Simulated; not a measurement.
## Simulated STM of Pd(100)-(2x1)-Ag surface alloy

What would an STM show on Pd(100)-(2x1)-Ag surface alloy at several biases?

Calculated with an electronic-structure code; plane-wave DFT, PBE, built-in PAW, in the first sound run; inputs show where later runs differ.

This is a report of a sequence of runs, with most program output left out.

## 1. Starting point

The cell holds 8 atoms: 7 Pd and 1 Ag. Cell: a = 5.501 Å, b = 2.751 Å, c = 23.231 Å, α = 90.0°, β = 90.0°, γ = 90.0°. Vacuum lies along c.

Coordinates:

```cif
data_structure
_symmetry_space_group_name_H-M 'P 1'
_symmetry_Int_Tables_number 1
_cell_length_a 5.5013
_cell_length_b 2.7506
_cell_length_c 23.2310
_cell_angle_alpha 90.000
_cell_angle_beta 90.000
_cell_angle_gamma 90.000
_cell_volume 351.53
loop_
_atom_site_label
_atom_site_type_symbol
_atom_site_fract_x
_atom_site_fract_y
_atom_site_fract_z
_atom_site_occupancy
Pd1 Pd 0.25000 0.50000 0.36589 1
Pd2 Pd 0.75000 0.50000 0.36589 1
Pd3 Pd 0.00000 0.00000 0.44961 1
Pd4 Pd 0.50000 0.00000 0.44961 1
Pd5 Pd 0.25000 0.50000 0.53334 1
Pd6 Pd 0.75000 0.50000 0.53334 1
Pd7 Pd 0.00000 0.00000 0.61706 1
Ag8 Ag 0.50000 0.00000 0.63411 1
```

## 2. Relaxing the slab

The structure is relaxed first, because levels and dipoles at a surface follow the positions of the outer atoms.

File input.yaml:

```yaml
crystal:
  lattice:
    - [5.5012907576, 0.0, 0.0]
    - [0.0, 2.7506453788, 0.0]
    - [0.0, 0.0, 23.231]
  atoms:
    - { symbol: Pd, position: [0.25, 0.5, 0.3658904051] }
    - { symbol: Pd, position: [0.75, 0.5, 0.3658904051] }
    - { symbol: Pd, position: [0.0, 0.0, 0.4496147389] }
    - { symbol: Pd, position: [0.5, 0.0, 0.4496147389] }
    - { symbol: Pd, position: [0.25, 0.5, 0.5333390728] }
    - { symbol: Pd, position: [0.75, 0.5, 0.5333390728] }
    - { symbol: Pd, position: [0.0, 0.0, 0.6170634067] }
    - { symbol: Ag, position: [0.5, 0.0, 0.6341095949] }
kpoints:
  mp_grid: { grid: [5, 10, 1] }
hamiltonian:
  xc: pbe
scf:
  occupations: { method: fermi_dirac, width: 0.1 }
  convergence: { dr2_threshold: 1.0e-08 }
efield:
  axis: 3
  dipole_correction: true
  ramp_position: 0.97
  ramp_width: 0.06
relax:
  f_tol: 0.015
  max_steps: 90
  constraints: [{ sites: [0, 1, 2, 3] }]
output:
  write_potential: true
  write_density: true
  volumetric_format: npy
```

Launch:

```sh
$ dft run input.yaml --threads 4 --pin off --max-ram 6144MiB --backend cpu --events-out ev --progress --plain --runs-dir out
```

Run time: 78 s. Hardware: 4 threads of Arm Neoverse V1, shared host; peak memory 1.1 GiB; 5 min of CPU time.

Step by step:

```
step  energy less that of the first step (eV)  largest force component (eV/Å)
   1                                   0.0000                          0.5129
   2                                  -0.0629                          0.3651
   3                                  -0.0856                          0.0272
   4                                  -0.0857                          0.0261
   5                                  -0.0858                          0.0004
```

The run keeps the 4 symmetry operations that it works with, so distortions that break them were not tested.

The atoms that moved most (Å):

```
atom      dx     dy      dz  length
 Ag8   0.000  0.000  -0.138   0.138
 Pd7   0.000  0.000   0.097   0.097
 Pd5   0.007  0.000   0.068   0.068
 Pd6  -0.007  0.000   0.068   0.068
```

This step gave:

```
energy at zero smearing        : -56397.9874 eV
work function, upper face      : 4.837 eV
work function, lower face      : 5.099 eV
dipole along the normal        : 0.02184 e·Å
step between the vacuum levels : -0.2612 eV
```

The relaxation took 5 steps and lowered the energy by 0.086 eV; the largest force on the free atoms ends at 4.2e-4 eV/Å.

The work function of the upper face is 4.84 eV.

## 3. Images and spectra

This step: plane-wave DFT, PBE, built-in PAW; Tersoff-Hamann images.

In the Tersoff-Hamann model the current follows the density of the states between the Fermi level and the bias, at the tip's place. That density is a faint tail, so the mesh is dense, empty bands are added and converged tightly, and narrow windows give the spectrum.

File input.yaml:

```yaml
crystal:
  lattice:
    - [5.5012907576, 0.0, 0.0]
    - [0.0, 2.7506453788, 0.0]
    - [0.0, 0.0, 23.231]
  atoms:
    - { symbol: Pd, position: [0.25, 0.5, 0.3658904051] }
    - { symbol: Pd, position: [0.75, 0.5, 0.3658904051] }
    - { symbol: Pd, position: [0.0, 0.0, 0.4496147389] }
    - { symbol: Pd, position: [0.5, 0.0, 0.4496147389] }
    - { symbol: Pd, position: [0.2513428469, 0.5, 0.5362569477] }
    - { symbol: Pd, position: [0.7486571531, 0.5, 0.5362569477] }
    - { symbol: Pd, position: [0.0, 0.0, 0.6212434354] }
    - { symbol: Ag, position: [0.5, 0.0, 0.6281479116] }
kpoints:
  mp_grid: { grid: [12, 22, 1] }
hamiltonian:
  xc: pbe
scf:
  occupations: { method: fermi_dirac, width: 0.05 }
  convergence: { dr2_threshold: 1.0e-09 }
  n_extra_bands: 18
efield:
  axis: 3
  dipole_correction: true
  ramp_position: 0.97
  ramp_width: 0.06
output:
  band_densities:
    - { e_range: [-0.1, 0] }
    - { e_range: [-0.5, 0] }
    - { e_range: [-1.0, 0] }
    - { e_range: [0, 0.1] }
    - { e_range: [0, 0.5] }
    - { e_range: [0, 1.0] }
    - { e_range: [-2.0, -1.8] }
    - { e_range: [-1.8, -1.6] }
    - { e_range: [-1.6, -1.4] }
    - { e_range: [-1.4, -1.2] }
    - { e_range: [-1.2, -1.0] }
    - { e_range: [-1.0, -0.8] }
    - { e_range: [-0.8, -0.6] }
    - { e_range: [-0.6, -0.4] }
    - { e_range: [-0.4, -0.2] }
    - { e_range: [-0.2, 0.0] }
    - { e_range: [0.0, 0.2] }
    - { e_range: [0.2, 0.4] }
    - { e_range: [0.4, 0.6] }
    - { e_range: [0.6, 0.8] }
    - { e_range: [0.8, 1.0] }
    - { e_range: [1.0, 1.2] }
    - { e_range: [1.2, 1.4] }
    - { e_range: [1.4, 1.6] }
    - { e_range: [1.6, 1.8] }
    - { e_range: [1.8, 2.0] }
  band_residual_tolerance: 0.0001
  dos: { projected: true, e_range: [-5, 4] }
  write_potential: true
  write_density: true
  volumetric_format: npy
```

Wall time 2.4 min (4 threads); peak memory 2.8 GiB.

Numbers from this step:

| Property | Result |
| --- | --- |
| energy at zero smearing | -56397.9380 eV |
| work function, upper face | 4.845 eV |
| work function, lower face | 5.113 eV |
| dipole along the normal | 0.02245 e·Å |
| decay constant at -0.1 V | 1.148 Å⁻¹ |
| decay constant at -0.5 V | 1.191 Å⁻¹ |
| decay constant at -1 V | 1.224 Å⁻¹ |
| decay constant at +0.1 V | 1.143 Å⁻¹ |
| decay constant at +0.5 V | 1.138 Å⁻¹ |
| decay constant at +1 V | 1.108 Å⁻¹ |
| step between the vacuum levels | -0.2684 eV |

Tip height over the top atom over a1 and a2. Constant current at the density 9.010e-06 e/Å^3, sample bias +0.1 V.

Ten even steps from '0' (3.465 Å) to '9' (3.534 Å):
```
88776667899987666778
87766567899987656677
77655556789876555567
66544456788876544456
55433345677765433345
43322234567654322233
32211123566653211122
21100113455543110011
11000012455542100001
11000012455542100001
11000012455542100001
21100113455543110011
32211123566653211122
43322234567654322233
55433345677765433345
66544456788876544456
77655556789876555567
87766567899987656677
88776667899987666778
88876667899987666788
```
Columns: a1 from 0 to 0.95; rows upwards: a2 from 0 to 0.95.

Tip height over the top atom over a1 and a2. Constant current at the density 5.043e-05 e/Å^3, sample bias +0.5 V.

Values in Å, 12 rows by 16 columns, each cell a mean:
```
3.506 3.504 3.499 3.496 3.501 3.511 3.525 3.536 3.540 3.534 3.522 3.509 3.499 3.497 3.500 3.504
3.502 3.499 3.495 3.492 3.496 3.507 3.521 3.531 3.535 3.530 3.518 3.505 3.494 3.492 3.495 3.500
3.496 3.493 3.489 3.486 3.490 3.501 3.515 3.526 3.530 3.524 3.512 3.499 3.488 3.486 3.489 3.494
3.488 3.486 3.481 3.479 3.483 3.494 3.508 3.519 3.523 3.517 3.505 3.492 3.481 3.479 3.482 3.487
3.483 3.480 3.476 3.473 3.478 3.489 3.503 3.514 3.519 3.513 3.501 3.487 3.476 3.474 3.477 3.481
3.480 3.478 3.473 3.471 3.475 3.487 3.500 3.512 3.516 3.510 3.498 3.484 3.473 3.471 3.474 3.478
3.481 3.479 3.474 3.472 3.476 3.488 3.501 3.513 3.517 3.511 3.499 3.485 3.474 3.472 3.475 3.480
3.486 3.484 3.479 3.476 3.481 3.492 3.506 3.517 3.521 3.515 3.503 3.490 3.479 3.477 3.480 3.484
3.493 3.490 3.485 3.483 3.487 3.498 3.512 3.523 3.527 3.521 3.509 3.496 3.485 3.483 3.486 3.491
3.500 3.497 3.493 3.490 3.494 3.505 3.519 3.530 3.534 3.528 3.516 3.503 3.492 3.490 3.494 3.498
3.505 3.502 3.497 3.495 3.499 3.510 3.523 3.534 3.538 3.533 3.521 3.508 3.497 3.495 3.498 3.503
3.507 3.505 3.500 3.497 3.502 3.512 3.525 3.536 3.540 3.535 3.523 3.510 3.499 3.498 3.501 3.505
```
Columns: a1 from 0 to 0.95; rows upwards: a2 from 0 to 0.95.

Tip height over the top atom over a1 and a2. Constant current at the density 1.005e-04 e/Å^3, sample bias +1 V.

Values in Å, 12 rows by 16 columns, each cell a mean:
```
3.489 3.488 3.487 3.489 3.501 3.518 3.536 3.550 3.554 3.548 3.533 3.515 3.497 3.489 3.487 3.488
3.485 3.484 3.483 3.485 3.497 3.514 3.532 3.546 3.551 3.544 3.529 3.511 3.493 3.485 3.483 3.484
3.479 3.478 3.477 3.479 3.491 3.508 3.526 3.541 3.545 3.538 3.523 3.505 3.487 3.478 3.477 3.478
3.471 3.470 3.469 3.472 3.484 3.501 3.519 3.533 3.538 3.531 3.516 3.498 3.480 3.471 3.469 3.470
3.466 3.465 3.464 3.467 3.479 3.496 3.514 3.528 3.533 3.526 3.511 3.493 3.474 3.466 3.464 3.465
3.463 3.462 3.461 3.464 3.476 3.494 3.512 3.526 3.531 3.524 3.509 3.491 3.472 3.464 3.461 3.462
3.465 3.463 3.463 3.465 3.478 3.495 3.513 3.527 3.532 3.525 3.510 3.492 3.473 3.465 3.463 3.464
3.469 3.468 3.467 3.470 3.482 3.499 3.517 3.531 3.536 3.529 3.514 3.496 3.477 3.469 3.467 3.468
3.475 3.474 3.473 3.476 3.488 3.505 3.523 3.537 3.542 3.535 3.520 3.502 3.484 3.475 3.473 3.475
3.483 3.482 3.481 3.483 3.495 3.512 3.530 3.544 3.549 3.542 3.527 3.509 3.491 3.482 3.481 3.482
3.487 3.486 3.486 3.488 3.500 3.517 3.535 3.549 3.553 3.547 3.532 3.514 3.495 3.488 3.486 3.487
3.489 3.489 3.488 3.490 3.502 3.519 3.537 3.551 3.555 3.549 3.534 3.516 3.498 3.490 3.488 3.489
```
Columns: a1 from 0 to 0.95; rows upwards: a2 from 0 to 0.95.

Tip height over the top atom over a1 and a2. Constant current at the density 8.259e-05 e/Å^3, sample bias -1 V.

Ten even steps from '_' (3.45 Å) to '@' (3.57 Å):
```
@@@@%%##++==--::::::--::::::--==++##%%@@
@@@@%%##++==--::::::::::::::--==++##%%@@
@@@@%%**++--::::::::::::::::::--++**%%@@
@@%%##**==--::....::::::....::--==**##%%
%%%%##++==::..................::==++##%%
%%%%##++--::..................::--++##%%
%%##**++--::..______________..::--++**##
####**==--..__________________..--==**##
####**==--..__________________..--==**##
####**==::..__________________..::==**##
####**==--..__________________..--==**##
####**==--..__________________..--==**##
%%##**++--::..______________..::--++**##
%%%%##++--::..................::--++##%%
%%%%##++==::..................::==++##%%
@@%%##**==--::....::::::....::--==**##%%
@@@@%%**++--::::::::::::::::::--++**%%@@
@@@@%%##++==--::::::::::::::--==++##%%@@
@@@@%%##++==--::::::--::::::--==++##%%@@
@@@@%%##++==--::::------::::--==++##%%@@
```
Columns: a1 from 0 to 0.95; rows upwards: a2 from 0 to 0.95.

Density over a1 and a2. Constant height 3.5 Å over the top atom, sample bias -0.1 V.

Ten even steps from '_' (1.26 × 1e-5 e/Å³) to '@' (1.51 × 1e-5 e/Å³):
```
@@@@%%##**++==++++******++++==++**##%%@@
@@@@%%**++======++++**++++======++**%%@@
%%%%##**++========++++++========++**##%%
####**++==------==========------==++**##
****++==--::::::----==----::::::--==++**
++++==--::....::::------::::....::--==++
====--::..........::::::..........::--==
==--::....______....::....______....::--
----::..________..........________..::--
----::..__________......__________..::--
----::..________..........________..::--
==--::....______....::....______....::--
====--::..........::::::..........::--==
++++==--::....::::------::::....::--==++
****++==--::::::----==----::::::--==++**
####**++==------==========------==++**##
%%%%##**++========++++++========++**##%%
@@@@%%**++======++++**++++======++**%%@@
@@@@%%##**++==++++******++++==++**##%%@@
@@@@%%##**++++++++******++++++++**##%%@@
```
Columns: a1 from 0 to 0.95; rows upwards: a2 from 0 to 0.95.

Local density of states 4 A over the top atom against energy, zero at the Fermi level; values in e/(Å³ eV):

```
energy (eV)  mean over the cell  over Ag (atom 8)  over Pd (atom 7)
      -1.90              4.9e-6            6.0e-6            4.3e-6
      -1.70              5.6e-6            7.8e-6            4.1e-6
      -1.50              5.9e-6            7.8e-6            4.7e-6
      -1.30              8.4e-6            1.3e-5            3.9e-6
      -1.10              1.6e-5            2.1e-5            1.1e-5
      -0.90              2.0e-5            2.2e-5            1.9e-5
      -0.70              1.9e-5            1.7e-5            2.4e-5
      -0.50              2.8e-5            2.3e-5            3.5e-5
      -0.30              1.8e-5            1.8e-5            2.0e-5
      -0.10              3.7e-5            3.7e-5            4.0e-5
      -0.05              4.4e-5            4.5e-5            4.6e-5
       0.05              2.9e-5            3.1e-5            2.9e-5
       0.10              2.7e-5            2.7e-5            2.9e-5
       0.30              2.3e-5            2.5e-5            2.1e-5
       0.50              4.0e-5            4.6e-5            3.8e-5
       0.70              3.3e-5            3.8e-5            3.0e-5
       0.90              4.4e-5            4.8e-5            4.3e-5
       1.10              1.0e-4            1.1e-4            9.6e-5
       1.30              1.0e-4            1.1e-4            9.3e-5
       1.50              7.1e-5            7.7e-5            6.9e-5
       1.70              1.9e-4            2.3e-4            1.7e-4
       1.90              1.2e-4            1.3e-4            1.1e-4
```

States from -0.5 to 0 eV. Table of planar mean of the window's density by height over the top atom:

```
height over the top atom (Å)  planar mean of the window's density (e/Å³)
                        1.50                                     0.00423
                        1.75                                     0.00244
                        2.00                                     0.00139
                        2.25                                      7.9e-4
                        2.50                                      4.5e-4
                        2.75                                      2.5e-4
                        3.00                                      1.4e-4
                        3.25                                      7.9e-5
                        3.50                                      4.4e-5
                        3.75                                      2.4e-5
                        4.00                                      1.3e-5
                        4.25                                      7.4e-6
                        4.50                                      4.0e-6
                        4.75                                      2.2e-6
                        5.00                                      1.2e-6
                        5.25                                      6.6e-7
                        5.50                                      3.6e-7
                        5.75                                      2.0e-7
                        6.00                                      1.1e-7
                        6.25                                      5.9e-8
                        6.50                                      3.3e-8
                        6.75                                      1.8e-8
                        7.00                                      1.0e-8
```

Projected DOS per atom over height of the atomic layer and energy from the Fermi level. Layers: Pd2 Pd2 Pd2 AgPd from below.

Values in states/eV, 22 rows by 4 columns, each cell a mean:
```
0.01 0.02 0.02 0.04
0.01 0.02 0.02 0.04
0.02 0.02 0.03 0.05
0.02 0.03 0.04 0.07
0.03 0.04 0.04 0.09
0.04 0.05 0.05 0.11
0.04 0.06 0.07 0.13
0.06 0.08 0.09 0.14
0.28 0.17 0.20 0.17
1.65 1.81 1.55 0.85
2.22 2.30 2.05 1.54
2.78 1.98 2.08 1.99
2.62 1.39 2.19 1.70
2.49 1.54 1.69 1.97
2.52 1.65 1.78 1.88
2.49 2.28 2.43 1.66
1.77 1.73 2.16 1.95
1.18 1.43 1.57 2.25
1.60 1.95 1.44 2.43
1.58 2.65 1.60 2.71
0.79 2.29 2.24 2.55
0.22 0.89 1.06 1.70
```
Columns: height of the atomic layer (Å) from 8.5 to 14.5; rows upwards: energy from the Fermi level (eV) from -4.97 to 3.92.

Band density in the ca plane at fractional y = 0.000, with atoms of Pd and Ag within 0.2 Å of it.

Ten steps, logarithmic in the rise over the least value, from '0' (0.00 Å⁻³) to '9' (0.22 Å⁻³), each cell a mean:
```
00000000269996200003688763210000000000000000
00000000257775200002566653100000000000000000
00011110024343100000233332100000000000000000
00011111011111011000011111100000000000000000
00011010134342001000011111000000000000000000
00000000267775200000024311000000000000000000
00000001379996200000035421100000000000000000
00000001369996200000025411100000000000000000
00000000369896200000034421100000000000000000
00011000145554100000012211000000000000000000
00011011012221011000001111000000000000000000
00011111012221011000122221100000000000000000
00011110146564100001355542100000000000000000
00000000269896200002677753100000000000000000
00000000259995200003688763210000000000000000
```
Columns run along c (16.0 Å, from fractional 0.28 to 0.97 of the cell), rows up along a (5.5 Å). Atoms in or near the plane, at fractional coordinates: Pd at (0.45, 0.00), Pd at (0.45, 0.50), Pd at (0.62, 0.00), Ag at (0.63, 0.50).

Band density in the ca plane at fractional y = 0.000, with atoms of Pd and Ag within 0.2 Å of it.

Values in Å⁻³, 8 rows by 16 columns, each cell a mean:
```
0.00 0.01 0.01 0.24 0.42 0.02 0.00 0.25 0.37 0.03 0.00 0.00 0.00 0.00 0.00 0.00
0.00 0.01 0.01 0.02 0.04 0.01 0.01 0.02 0.05 0.01 0.00 0.00 0.00 0.00 0.00 0.00
0.00 0.01 0.01 0.05 0.08 0.01 0.01 0.01 0.02 0.01 0.00 0.00 0.00 0.00 0.00 0.00
0.00 0.01 0.01 0.27 0.48 0.02 0.00 0.02 0.09 0.01 0.00 0.00 0.00 0.00 0.00 0.00
0.00 0.01 0.01 0.21 0.36 0.02 0.00 0.02 0.08 0.01 0.00 0.00 0.00 0.00 0.00 0.00
0.00 0.01 0.01 0.02 0.03 0.01 0.01 0.01 0.01 0.01 0.00 0.00 0.00 0.00 0.00 0.00
0.00 0.01 0.01 0.05 0.09 0.01 0.01 0.05 0.10 0.02 0.00 0.00 0.00 0.00 0.00 0.00
0.00 0.00 0.01 0.30 0.54 0.02 0.01 0.34 0.48 0.04 0.00 0.00 0.00 0.00 0.00 0.00
```
Columns run along c (16.0 Å, from fractional 0.28 to 0.97 of the cell), rows up along a (5.5 Å). Atoms in or near the plane, at fractional coordinates: Pd at (0.45, 0.00), Pd at (0.45, 0.50), Pd at (0.62, 0.00), Ag at (0.63, 0.50).

(Part 1 of 2 ends here.)

[Logs are printed without paths, hosts, clocks, repeated set-up lines and the standing remarks that a program may print on its own settings, such as how far it seeks lower states.]

[Hosts, paths, dates, database ids (printed as entryN), source tags and the programs' standing remarks are cut or masked in the printed files.]
